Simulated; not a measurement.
# Ir(110) / 3 layers Al(110) / Ir(110): resistance against film thickness

Aim: what a thin film of another metal adds to the resistance, first Ir(110) / 3 layers Al(110) / Ir(110).

Calculated with an electronic-structure code; plane-wave DFT, PBE, PAW files; ballistic transport by layer matching (Landauer), zero bias; PAW set soft_1.

## Step 1: Starting point

The cell holds 16 atoms: 13 Ir and 3 Al. Its edges and angles: a = 2.715 Å, b = 3.839 Å, c = 22.419 Å, α = 90.0°, β = 90.0°, γ = 90.0°. It derives from Ir and Al. Regions: lead, 13 atoms (13 Ir); films, 3 atoms (3 Al). The structure is stacked along c, and the current runs across the ab planes.

## Step 2: With 3 layers

The film is laid into the lead at the lead's in-plane lattice, and the cell closes on the lead's own image. The mesh across the current, 26×20, is finer than the density's, because channels open and close sharply across the zone. Energies from -1 to 1 eV in steps of 0.036 eV cover the slope of the Fermi function at 300 K, so the program can form a conductance.

The input, input.yaml:

```yaml
crystal:
  lattice:
    - [2.7148657757, 0.0, 0.0]
    - [0.0, 3.8394, 0.0]
    - [0.0, 0.0, 22.4192974226]
  atoms:
    - { symbol: Ir, position: [0.0, 0.0, 0.0302737606] }
    - { symbol: Ir, position: [0.5, 0.5, 0.0908212819] }
    - { symbol: Ir, position: [0.0, 0.0, 0.1513688032] }
    - { symbol: Ir, position: [0.5, 0.5, 0.2119163245] }
    - { symbol: Ir, position: [0.0, 0.0, 0.2724638458] }
    - { symbol: Ir, position: [0.5, 0.5, 0.3330113671] }
    - { symbol: Al, position: [0.0, 0.0, 0.3987654983] }
    - { symbol: Al, position: [0.5, 0.5, 0.4697262394] }
    - { symbol: Al, position: [0.0, 0.0, 0.5406869805] }
    - { symbol: Ir, position: [0.5, 0.5, 0.6064411117] }
    - { symbol: Ir, position: [0.0, 0.0, 0.6669886329] }
    - { symbol: Ir, position: [0.5, 0.5, 0.7275361542] }
    - { symbol: Ir, position: [0.0, 0.0, 0.7880836755] }
    - { symbol: Ir, position: [0.5, 0.5, 0.8486311968] }
    - { symbol: Ir, position: [0.0, 0.0, 0.9091787181] }
    - { symbol: Ir, position: [0.5, 0.5, 0.9697262394] }
kpoints:
  mp_grid: { grid: [14, 10, 2] }
hamiltonian:
  xc: pbe
  pseudopotentials: { kind: paw, paw: { folder: soft_1 } }
scf:
  occupations: { method: fermi_dirac, width: 0.1 }
output:
  transmission: { leads: [[0, 1]], kmesh: [26, 20], e_range: [-1.0, 1.0], de: 0.036 }
  write_potential: true
  write_density: true
  volumetric_format: npy
  elf: true
```

Run with:

```sh
> dft run input.yaml --threads 4 --pin off --max-ram 8192MiB --backend cpu --events-out ev --progress --plain --runs-dir out
```

Numbers of over 12 decimals in the logs are rounded to 6 here.

What it wrote:

```text
Engine: dft, x86_64-unknown-linux-gnu
Pseudopotentials: kind: paw
Pseudopotential: Ir, paw, valence charge 17, recommended cutoff 420 eV (normal), soft_1/Ir.paw
Pseudopotential: Al, paw, valence charge 3, recommended cutoff 420 eV (normal), soft_1/Al.paw
Functional definition: PBE
  parameter kappa = 0.804
  parameter beta = 0.066725
  exchange = pbe_x(kappa = kappa, mu = beta*pi^2/3)
  correlation = pbe_c(beta = beta)
Crystal: 16 atoms, lattice volume = 233.687 Å³
Basis set: ecut = 420 eV, 4599 PW (Γ)
Bands: 138, of which v1, the nominal top of the filled ones, is band 115 counted from 1 (114 counted from 0)
Symmetry: 8 space group operations
Space group: Pmmm (ITA 47), of the structure as read, at distance tolerance 6.2e-5 Å
k-points: 96 of 280
Non-local potential: Ir, projectors of the file, l = 0: 3, l = 1: 2, l = 2: 2, l = 3: 1
Non-local potential: Al, projectors of the file, l = 0: 2, l = 1: 2, l = 2: 1
PAW form: soft (Blöchl's): semilocal exchange-correlation on the pseudo side does not see the compensation charge
PAW one-centre angular grid: Ir, 590 points (default); XC on 64 Gauss nodes
PAW one-centre angular grid: Al, 110 points (default); XC on 64 Gauss nodes
Initial density: superposition of atomic densities (chi_scale 0.1, normalization cell, long waves of neutral atoms (reshape's long-wave potential 5.89 eV rms, cloud 2.62 Å wide))
Initial wavefunctions: pseudopotential atomic-orbital guess
Functional: x = pbe(κ = 0.804, μ = 0.219515), c = pbe(β = 0.066725)
SCF iter   1: F=—  HF=-156794.680700 eV  |F-HF|=—  |Δ(HF+E_count)|=         —  Δρ=5.63e-2  dr2=5.56e1  ethr=3.10e-3  ⟨swp⟩=5.3  Hψ=44749  notcnv=0  defer=59
preconditioner: auto → Kerker (q_TF=auto, 2.721 Å⁻¹)  [metal: Δε(μ)=0.003 eV  Ē_g=6.458 eV  σ=0.100 eV  W_gap=0.01  n_scr=70 (ndim 8)  ℏωp=27.3 eV  f_vac=0.000  D(μ)=12.83/eV (n_scr^D=126)]
SCF iter   2: F=—  HF=-156793.164076 eV  |F-HF|=—  |Δ(HF+E_count)|=    1.52e0  Δρ=3.09e-2  dr2=2.03e1  ethr=3.10e-3  ⟨swp⟩=2.0  Hψ=16543  notcnv=0  defer=230
SCF iter   3: F=—  HF=-156792.471882 eV  |F-HF|=—  |Δ(HF+E_count)|=   6.92e-1  Δρ=4.39e-3  dr2=3.60e-1  ethr=3.10e-3  ⟨swp⟩=2.1  Hψ=15260  notcnv=0  defer=222
SCF iter   4: F=—  HF=-156792.454553 eV  |F-HF|=—  |Δ(HF+E_count)|=   1.73e-2  Δρ=1.09e-3  dr2=6.42e-2  ethr=1.57e-4  ⟨swp⟩=1.1  Hψ=15152  notcnv=0  defer=213
SCF iter   5: F=—  HF=-156792.453165 eV  |F-HF|=—  |Δ(HF+E_count)|=   1.39e-3  Δρ=4.39e-4  dr2=9.92e-4  ethr=2.79e-5  ⟨swp⟩=1.0  Hψ=12998  notcnv=0  defer=213
SCF iter   6: F=—  HF=-156792.453129 eV  |F-HF|=—  |Δ(HF+E_count)|=   3.53e-5  Δρ=1.05e-4  dr2=1.17e-4  ethr=4.31e-7  ⟨swp⟩=1.2  Hψ=13035  notcnv=0  defer=213
SCF iter   7: F=—  HF=-156792.453113 eV  |F-HF|=—  |Δ(HF+E_count)|=   1.65e-5  Δρ=2.77e-5  dr2=1.64e-5  ethr=5.09e-8  ⟨swp⟩=1.4  Hψ=13203  notcnv=0  defer=213
SCF iter   8: F=—  HF=-156792.452468 eV  |F-HF|=—  |Δ(HF+E_count)|=   6.45e-4  Δρ=5.57e-6  dr2=7.98e-7  ethr=7.11e-9  ⟨swp⟩=1.0  Hψ=13012  notcnv=0  defer=213
SCF iter   9: F=-156792.452467 eV  HF=-156792.452468 eV  |F-HF|=4.33e-8  |Δ(HF+E_count)|=   3.90e-9  Δρ=1.39e-6  dr2=4.58e-8  ethr=4.35e-11  ⟨swp⟩=8.2  Hψ=32552  notcnv=0
SCF 1 converged in 9 iterations: F = -156792.452467 eV  dr2 = 4.58e-8
  greatest PAW one-centre occupation: 1.000 electrons in one spin orbital (limit 2), on the Ir atom at site 14 (counted from 0), in its partial waves of l = 0
transmission: 680 of 6776 steps passed
transmission: 1356 of 6776 steps passed
[...]
transmission: 6776 of 6776 steps passed
SCF converged after 9 iterations
Free energy (F): -156792.452467 eV
Harris-Foulkes:  -156792.452468 eV  (|F-HF|=4.33e-8)
Internal energy: -156791.995483 eV  (E = F + TS)
E sigma→0 (E₀):  -156792.223975 eV
Entropy (-TS):   -0.456984 eV (-28.562 meV/atom)
Fermi energy:    21.866729 eV
--- Per-component energies (eV) ---
  E_band       = -1761.448413
  E_kinetic    = 7093.798846
  E_local      = -66769.049074  (includes V_loc(G=0)·N_el)
  E_nonlocal   = 2497.377897
  E_hartree    = 31251.582288
  E_xc         = -3109.855650
  E_vxc        = -3429.510453  (∫ρ·V_xc dr)
  E_paw        = -121855.423211  (= ΣΔE_a)
  E_vpaw       = -3657.245987  (= ΣTr[D̂ρ^β])
  E_aug_tail   = 0.004532  (compensation charges beyond the density's cutoff)
  E_ewald      = -5900.431111
  E_smearing   = -0.456984  (= −TS)
  E_closure    = -0.000000  (closes the sum)
  Σ components = -156792.452467   (vs F -156792.452467, Δ=0.00e0)
--- Band table (eV; the first three rows and the last of 96) ---
  k-point 0: bands = [... 111 lower, 21.0788, 21.1147, 21.2758, 21.5047, 21.6397, 21.8600, 21.8724, 21.8758, ... 19 higher]
  k-point 1: bands = [... 111 lower, 20.9813, 21.0802, 21.1529, 21.2757, 21.6382, 21.7631, 21.8600, 22.2025, ... 19 higher]
  k-point 2: bands = [... 111 lower, 21.0537, 21.0701, 21.2857, 21.3333, 21.3878, 21.5325, 21.6393, 21.9394, ... 19 higher]
  k-point 95: bands = [... 111 lower, 22.5182, 22.5185, 22.5384, 22.5869, 22.7154, 22.7304, 22.7540, 22.7708, ... 19 higher]
--- Transmission ---
  basis      : 93 plane waves across, 44 finite elements along
  points     : 154, standing for a mesh of 26 x 20
  filling    : by the input's occupations and mesh, since the crystals that have channels conduct as metals do. If one of these is a semiconductor, that mesh has misplaced its level
  energies   : 56 from -1.000000 to 0.980000 eV about the Fermi level, 0.036000 eV apart; the leads are filled to 0.000000 eV, and channels, transmission and decay are at 0.008000 eV
  crystal 0  : Ir2, at the sites [0, 1], period 2.7149 Å, over 17.65 Å; its Hamiltonian steps by up to 17.6 meV
    offset         : up to 0.0000 Å between an atom of the period and one for which it stands
    filled         : 6.0 meV under the level at which it is neutral
    channels       : 2.769231e0 a spin
    conductance    : 2.0426e15 S/m² at 300 K; may be off by some 0.0 % by where its bands' edges are placed, 4.4 % from the k-mesh, 0.1 % from the distance to neutral
    slowest decay  : 0.0388 /Å at (0.5000, 0.2500)
  junction   : crystal 0 to crystal 0, 0.00 to 19.70 Å
    transmission   : 7.961450e-1 a spin
    conductance    : 5.9064e14 S/m² at 300 K (5.6937e14 on every other point, 5.9109e14 on every other energy)
    error estimate : 0.1 % from the energy spacing and 0.2 % from band edges of the leads and from resonances (wavevectors taken as independent; lower de), 5.0 % from the k-mesh, 5.9 % from the steps of its leads' Hamiltonians or their offsets (lay more layers), 0.0 % from the distance to neutral
    resistance     : 1.2036e-3 Ω µm² beyond half of each lead's own
```

Wall time 8.3 min (4 threads of AMD EPYC 7B13 (Zen 3), shared host); peak memory 2.3 GiB; 30 min of CPU time.

The column dr2 measures how far the density is from self-consistency, as an energy; F and HF (Harris–Foulkes) agree once it is small.

This step gave:

```
free energy                                                                : -156792.4525 eV
energy at zero smearing                                                    : -156792.2240 eV
Fermi energy                                                               : 21.87 eV
cell area                                                                  : 10.42 Å²
step of the lead's potential                                               : 17.6 meV
ballistic conductance of the lead                                          : 2.04e15 S/m²
estimated errors of the lead's conductance                                 : 0, 4.4, 0.1 % (band edges, k-mesh, distance from neutral)
lead conductance per cell                                                  : 2.748 G₀
conductance of the junction                                                : 5.91e14 S/m²
junction conductance per cell                                              : 0.7946 G₀
estimated errors of the junction's conductance                             : 0.1, 0.2, 5, 5.9, 0 % (energy step, band edges, k-mesh, leads' steps, distance from neutral)
area resistance that the stack adds (contact term taken off, spin by spin) : 1.204 fΩ m²
```

Per spin. Transmission, zone mean against energy, zero at the Fermi level:

energy (eV), transmission, zone mean and a bar from the least value:
```
   -1.000      0.726 #
   -0.964      0.732 ##
   -0.892      0.734 ##
   -0.856      0.730 ##
   -0.784      0.721 #
   -0.748      0.717 
   -0.676      0.745 ####
   -0.640      0.724 #
   -0.568      0.762 ######
   -0.532      0.789 ##########
   -0.460      0.810 #############
   -0.424      0.813 #############
   -0.352      0.821 ##############
   -0.316      0.828 ###############
   -0.280      0.834 ################
   -0.244      0.816 ##############
   -0.208      0.802 ############
   -0.136      0.811 #############
   -0.100      0.806 ############
   -0.028      0.791 ##########
    0.008      0.796 ###########
    0.080      0.798 ###########
    0.116      0.807 ############
    0.188      0.815 #############
    0.224      0.813 #############
    0.296      0.835 ################
    0.332      0.821 ##############
    0.404      0.858 ###################
    0.440      0.859 ###################
    0.512      0.863 ####################
    0.548      0.845 #################
    0.620      0.874 #####################
    0.656      0.886 #######################
    0.728      0.926 ############################
    0.764      0.913 ###########################
    0.800      0.938 ##############################
    0.836      0.930 #############################
    0.872      0.918 ###########################
    0.944      0.927 #############################
    0.980      0.933 #############################
```

Per spin. Open channels, zone mean, lead against energy, zero at the Fermi level:

```tsv
energy (eV)	open channels, zone mean, lead
-1.000	2.52
-0.928	2.57
-0.856	2.51
-0.784	2.46
-0.712	2.49
-0.676	2.47
-0.604	2.52
-0.532	2.55
-0.460	2.56
-0.388	2.58
-0.316	2.62
-0.244	2.63
-0.172	2.63
-0.100	2.70
-0.028	2.74
0.008	2.77
0.080	2.78
0.152	2.75
0.224	2.83
0.296	2.98
0.368	3.10
0.440	3.10
0.512	3.12
0.584	3.14
0.656	3.29
0.692	3.31
0.764	3.21
0.836	3.13
0.908	2.90
0.980	2.52
```

Transmission over k1 and k2. At 0.0080 eV from the Fermi level.

Values, 12 rows by 16 columns, each cell a mean:
```
0.00 0.07 0.37 0.81 1.20 1.43 1.10 1.36 1.19 1.22 1.17 1.44 1.05 0.57 0.31 0.00
0.00 0.01 0.11 0.73 1.24 1.53 1.40 1.11 1.09 1.18 1.51 1.45 1.10 0.43 0.05 0.00
0.13 0.24 0.06 0.61 1.14 1.31 1.40 1.26 0.84 1.47 1.32 1.26 1.02 0.30 0.09 0.31
0.36 0.50 0.27 0.61 1.24 1.42 1.46 0.84 0.71 1.13 1.49 1.39 1.08 0.35 0.36 0.46
0.35 0.26 0.27 0.55 1.29 1.24 1.30 1.08 1.13 1.12 1.30 1.28 1.16 0.27 0.27 0.26
0.67 0.41 0.33 0.28 0.52 0.60 0.70 1.12 1.23 0.95 0.63 0.59 0.40 0.39 0.22 0.56
0.49 0.29 0.35 0.43 1.10 1.03 1.03 1.06 1.17 0.95 1.06 1.09 0.95 0.32 0.24 0.36
0.31 0.38 0.33 0.63 1.28 1.39 1.50 0.92 0.94 1.19 1.49 1.39 1.13 0.36 0.37 0.34
0.29 0.48 0.10 0.62 1.23 1.38 1.39 1.02 0.60 1.31 1.36 1.35 1.09 0.29 0.21 0.53
0.00 0.00 0.07 0.65 1.11 1.38 1.45 1.26 1.10 1.34 1.46 1.29 0.99 0.36 0.02 0.00
0.00 0.04 0.24 0.80 1.31 1.58 1.17 1.15 1.12 1.10 1.35 1.54 1.15 0.51 0.18 0.00
0.00 0.09 0.47 0.98 0.75 0.85 1.28 1.61 1.23 1.55 1.04 0.75 0.96 0.69 0.41 0.00
```
Columns: k1 (b1) from -0.5 to 0.462; rows upwards: k2 (b2) from -0.5 to 0.45.

Open channels over k1 and k2. At 0.0080 eV from the Fermi level.

Ten even steps from '0' (0.00) to '9' (6.00):
```
00066655555566655555566600
00036566665555555666656300
00006666666555556666666000
00113666666665666666663110
01111333333655563333331111
66511333333555553333331156
66651333336556556333331566
96661333335566655333331666
99966333335566655333336699
99966633355666665533366699
99966333335566655333336699
96661333335566655333331666
66651333336556556333331566
66511333333555553333331156
01111333333655563333331111
00113666666665666666663110
00006666666555556666666000
00036566665555555666656300
00066655555566655555566600
00066663333666663333666600
```
Columns: k1 (b1) from -0.5 to 0.462; rows upwards: k2 (b2) from -0.5 to 0.45.

ELF in the ca plane at fractional y = 0.000, with atoms of Ir and Al within 0.2 Å of it. It is the smooth field of the valence electrons, not physical close to the nuclei.

Ten even steps from '0' (0.05) to '9' (0.61), each cell a mean:
```
98984558889645798985563000487784000464599897
88863347888433588864455323776676323544478885
55542234554322345543335788754468887532345543
45432123454312345432225899753357997422244543
44432223444322344433235899753458997532334443
77753336776433467753345556765577645543357764
99974458999544699984454001587785001454589996
96885558779645896895562050488883050365598797
```
Columns run along c (16.0 Å, from fractional 0.01 to 0.72 of the cell), rows up along a (2.7 Å). Atoms in or near the plane, at fractional coordinates: Ir at (0.03, 0.00), Ir at (0.15, 0.00), Ir at (0.27, 0.00), Al at (0.40, 0.00), Al at (0.54, 0.00), Ir at (0.67, 0.00).

Electrostatic potential energy in the ca plane at fractional y = 0.000, with atoms of Ir and Al within 0.2 Å of it. With pseudopotentials it is smooth inside the atoms' cores, unlike the true potential.

Values in eV, 5 rows by 16 columns, each cell a mean:
```
-44   0  -6 -42  13 -23 -30  19  12  11  22  11  12  19 -28 -25
  1  18  16   2  21  10   7  23  14  16  23  16  14  23   8   9
 17  22  22  17  23  20  19  24  20  20  24  20  19  24  19  20
-16  13   9 -15  19  -1  -6  22  10  12  23  13  10  22  -5  -3
-50  -5 -11 -48  10 -29 -37  18  15  13  21  13  15  18 -35 -31
```
Columns run along c (16.0 Å, from fractional 0.01 to 0.72 of the cell; values clipped at the 3rd and 97th percentile), rows up along a (2.7 Å). Atoms in or near the plane, at fractional coordinates: Ir at (0.03, 0.00), Ir at (0.15, 0.00), Ir at (0.27, 0.00), Al at (0.40, 0.00), Al at (0.54, 0.00), Ir at (0.67, 0.00).

Valence density in the ca plane at fractional y = 0.000, with atoms of Ir and Al within 0.2 Å of it. It is the smooth field of the valence electrons, not physical close to the nuclei.

Values in e/Å³, 5 rows by 16 columns, each cell a mean:
```
6.6 1.6 2.1 6.3 0.7 3.9 4.7 0.3 0.1 0.1 0.2 0.1 0.1 0.3 4.5 4.2
1.3 0.4 0.5 1.3 0.3 0.9 1.0 0.2 0.2 0.2 0.1 0.2 0.2 0.2 1.0 0.9
0.5 0.3 0.3 0.5 0.2 0.4 0.4 0.2 0.2 0.2 0.1 0.2 0.2 0.2 0.4 0.4
2.8 0.7 0.9 2.7 0.4 1.7 2.0 0.2 0.2 0.2 0.1 0.2 0.2 0.2 1.9 1.8
8.0 2.0 2.7 7.7 0.8 4.9 5.9 0.3 0.1 0.1 0.2 0.1 0.1 0.3 5.6 5.2
```
Columns run along c (16.0 Å, from fractional 0.01 to 0.72 of the cell), rows up along a (2.7 Å). Atoms in or near the plane, at fractional coordinates: Ir at (0.03, 0.00), Ir at (0.15, 0.00), Ir at (0.27, 0.00), Al at (0.40, 0.00), Al at (0.54, 0.00), Ir at (0.67, 0.00).

The lead's potential steps by 18 meV from period to period, small in itself. The program estimates the junction's conductance to 5 % from the k-mesh, 0 % from the leads' distance from neutral and 5.9 % from their steps.

By hand: 1/G − 1/G_lead = 1/0.5906 − 1/2.043 = 1.20 fΩ m² with G in 10¹⁵ S/m².

## Step 3: With 5 layers, k-mesh 14×10×1, film layers 5

The stack now holds 5 film layers; the k-mesh follows the cell, and the energies span -0.27 to 0.27 eV.

System of this step: Ir(110) / 5 layers Al(110) / Ir(110). The cell holds 18 atoms: 13 Ir and 5 Al. Cell: a = 2.715 Å, b = 3.839 Å, c = 25.601 Å, α = 90.0°, β = 90.0°, γ = 90.0°. It derives from Ir and Al. Regions: lead, 13 atoms (13 Ir); films, 5 atoms (5 Al). The structure is stacked along c, and the current runs across the ab planes.

The input, input.yaml:

```yaml
crystal:
  lattice:
    - [2.7148657757, 0.0, 0.0]
    - [0.0, 3.8394, 0.0]
    - [0.0, 0.0, 25.601077343]
  atoms:
    - { symbol: Ir, position: [0.0, 0.0, 0.0265112454] }
    - { symbol: Ir, position: [0.5, 0.5, 0.0795337362] }
    - { symbol: Ir, position: [0.0, 0.0, 0.132556227] }
    - { symbol: Ir, position: [0.5, 0.5, 0.1855787178] }
    - { symbol: Ir, position: [0.0, 0.0, 0.2386012086] }
    - { symbol: Ir, position: [0.5, 0.5, 0.2916236994] }
    - { symbol: Al, position: [0.0, 0.0, 0.3492057068] }
    - { symbol: Al, position: [0.5, 0.5, 0.4113472307] }
    - { symbol: Al, position: [0.0, 0.0, 0.4734887546] }
    - { symbol: Al, position: [0.5, 0.5, 0.5356302785] }
    - { symbol: Al, position: [0.0, 0.0, 0.5977718025] }
    - { symbol: Ir, position: [0.5, 0.5, 0.6553538098] }
    - { symbol: Ir, position: [0.0, 0.0, 0.7083763006] }
    - { symbol: Ir, position: [0.5, 0.5, 0.7613987914] }
    - { symbol: Ir, position: [0.0, 0.0, 0.8144212822] }
    - { symbol: Ir, position: [0.5, 0.5, 0.867443773] }
    - { symbol: Ir, position: [0.0, 0.0, 0.9204662638] }
    - { symbol: Ir, position: [0.5, 0.5, 0.9734887546] }
kpoints:
  mp_grid: { grid: [14, 10, 1] }
hamiltonian:
  xc: pbe
  pseudopotentials: { kind: paw, paw: { folder: soft_1 } }
scf:
  occupations: { method: fermi_dirac, width: 0.1 }
output:
  transmission:
    leads: [[0, 1]]
    kmesh: [26, 20]
    e_range: [-0.27, 0.27]
    de: 0.036
  write_potential: true
  write_density: true
  volumetric_format: npy
```

What it wrote:

```text
[...]
Crystal: 18 atoms, lattice volume = 266.852 Å³
Basis set: ecut = 420 eV, 5257 PW (Γ)
Bands: 142, of which v1, the nominal top of the filled ones, is band 118 counted from 1 (117 counted from 0)
Symmetry: 8 space group operations
[...]
k-points: 48 of 140
[...]
--- Transmission ---
  basis      : 93 plane waves across, 46 finite elements along
  points     : 154, standing for a mesh of 26 x 20
[...]
filled         : 18.4 meV under the level at which it is neutral
    channels       : 2.761538e0 a spin
[...]
slowest decay  : 0.0396 /Å at (0.5000, 0.2500)
  junction   : crystal 0 to crystal 0, 0.00 to 22.89 Å
    transmission   : 7.233945e-1 a spin
[...]
resistance     : 1.3783e-3 Ω µm² beyond half of each lead's own
[key lines of the parts left out:]
SCF converged after 9 iterations
Free energy (F): -157867.502859 eV
Fermi energy:    20.128790 eV
```

The job ended after 3.6 min (4 threads; peak memory 1.9 GiB).

This step gave:

| Property | Result |
| --- | --- |
| free energy | -157867.5029 eV |
| energy at zero smearing | -157867.2697 eV |
| Fermi energy | 20.13 eV |
| step of the lead's potential | 18.1 meV |
| ballistic conductance of the lead | 2.03e15 S/m² |
| estimated errors of the lead's conductance | 0, 4.4, 0.4 % (band edges, k-mesh, distance from neutral) |
| lead conductance per cell | 2.738 G₀ |
| conductance of the junction | 5.35e14 S/m² |
| junction conductance per cell | 0.7195 G₀ |
| estimated errors of the junction's conductance | 0.1, 0.1, 6.2, 9, 0.3 % (energy step, band edges, k-mesh, leads' steps, distance from neutral) |
| area resistance that the stack adds (contact term taken off, spin by spin) | 1.378 fΩ m² |

Per spin. The transmission, zone mean by energy, zero at the Fermi level:

```tsv
energy (eV)	transmission, zone mean
-0.270	0.693
-0.234	0.689
-0.198	0.681
-0.162	0.676
-0.126	0.694
-0.090	0.705
-0.054	0.714
-0.018	0.713
0.018	0.723
0.054	0.730
0.090	0.732
0.126	0.739
0.162	0.737
0.198	0.737
0.234	0.762
0.270	0.768
```

The conductance of the junction is 5.3e14 S/m², 9.5 % under the 5.9e14 S/m² of the last finished run, no more than the error estimates, leads' steps apart, of 5 and 6.2 % together.

(Part 1 of 2 ends here.)

[Logs are printed without paths, hosts, clocks, repeated set-up lines and the standing remarks that a program may print on its own settings, such as how far it seeks lower states.]

[Hosts, paths, dates, database ids (printed as entryN), source tags and the programs' standing remarks are cut or masked in the printed files.]
